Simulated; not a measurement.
## puckered GeSe 3 layers, AA: dipole of the cell against applied field, fitted and tested on a withheld row

System: puckered GeSe 3 layers, AA, 6 Ge and 6 Se in the cell. Cell as run: a = 4.255, b = 3.943, c = 32.236 Å, angles 90.0, 90.0, 90.0°, 12 atoms. From the study “3-layer puckered GeSe (AA) in a perpendicular field”.

Method: plane-wave DFT, PBE-D3(BJ), built-in PAW; response to a field along the normal, atoms held. The program's warnings: dispersion switch in reach and xc potential rough in thin density. Semilocal functionals give gaps that are too small, and excitons are not included. Spin-orbit coupling is left out.

Results; the value marked ? is withheld:

```csv
applied field (V/Å),dipole of the cell (e·Å)
-0.4,?
-0.3,-0.448
-0.2,-0.299
-0.1,-0.149
-0.05,-0.075
0,0.000
0.05,0.075
0.1,0.149
0.2,0.299
0.3,0.448
0.4,0.598
```

**Question.** What dipole of the cell should the row at applied field = -0.4 V/Å hold? Fit a suitable law to the other rows.

**Law.** In a weak field the induced dipole is proportional to the field, so the points should lie on a straight line whose intercept is the permanent dipole. In symbols, p = c0 + c1 F, with dipole of the cell in e·Å.

**Fit.** Least squares on 10 rows: the means are 0.04 for F and 0.0598 for the value; the sums about the means are Sxx = 0.429 and Sxy = 0.64098. So c1 = Sxy/Sxx = 1.49413 and c0 = 0.0598 − c1 × 0.04 = 3.4965e-5.

```csv
applied field (V/Å),computed,fit,computed − fit
-0.3,-0.448,-0.4482,0.0002
-0.2,-0.299,-0.2988,-0.0002
-0.1,-0.149,-0.1494,0.0004
-0.05,-0.075,-0.0747,-0.0003
0,0.000,0.0000,0.0000
0.05,0.075,0.0747,0.0003
0.1,0.149,0.1494,-0.0004
0.2,0.299,0.2989,0.0001
0.3,0.448,0.4483,-0.0003
0.4,0.598,0.5977,0.0003
```

The slope, 1.49 e Å²/V, is the response of the cell; times 14.40 eV Å it is a polarisability volume α of 21.5 Å³. Over the cell's area of 16.78 Å², 4πα/A = 16.1 Å, which in a slab model is d (1 − 1/ε).

**Prediction.** At applied field = -0.4 V/Å the law predicts -0.5976 e·Å. The computed value is -0.598 e·Å, within one unit of its last digit of the prediction. The row lies beyond the fitted rows, so this is an extrapolation. The miss is of the size of the rounding of the printed values.

Wall times in the study that this comes from, which may hold more runs than are used here (PBE-D3(BJ), GeSe, 12 atoms, k-mesh 10×12×1, cutoff 420 eV), all on 4 threads of Arm Neoverse V1, shared host:

| run | runs | wall time |
| --- | --- | --- |
| SCF, bands and DOS | 1 | 3.5 min |
| SCF and bands | 10 | 3.6 to 3.8 min each |

[Logs are printed without paths, hosts, clocks, repeated set-up lines and the standing remarks that a program may print on its own settings, such as how far it seeks lower states.]

[Hosts, paths, dates, database ids (printed as entryN), source tags and the programs' standing remarks are cut or masked in the printed files.]

[Maps of the electrostatic potential energy from the program leave out the sawtooth potential of an applied field or a dipole correction, so their vacuum need not be flat; planar profiles and work functions include it.]
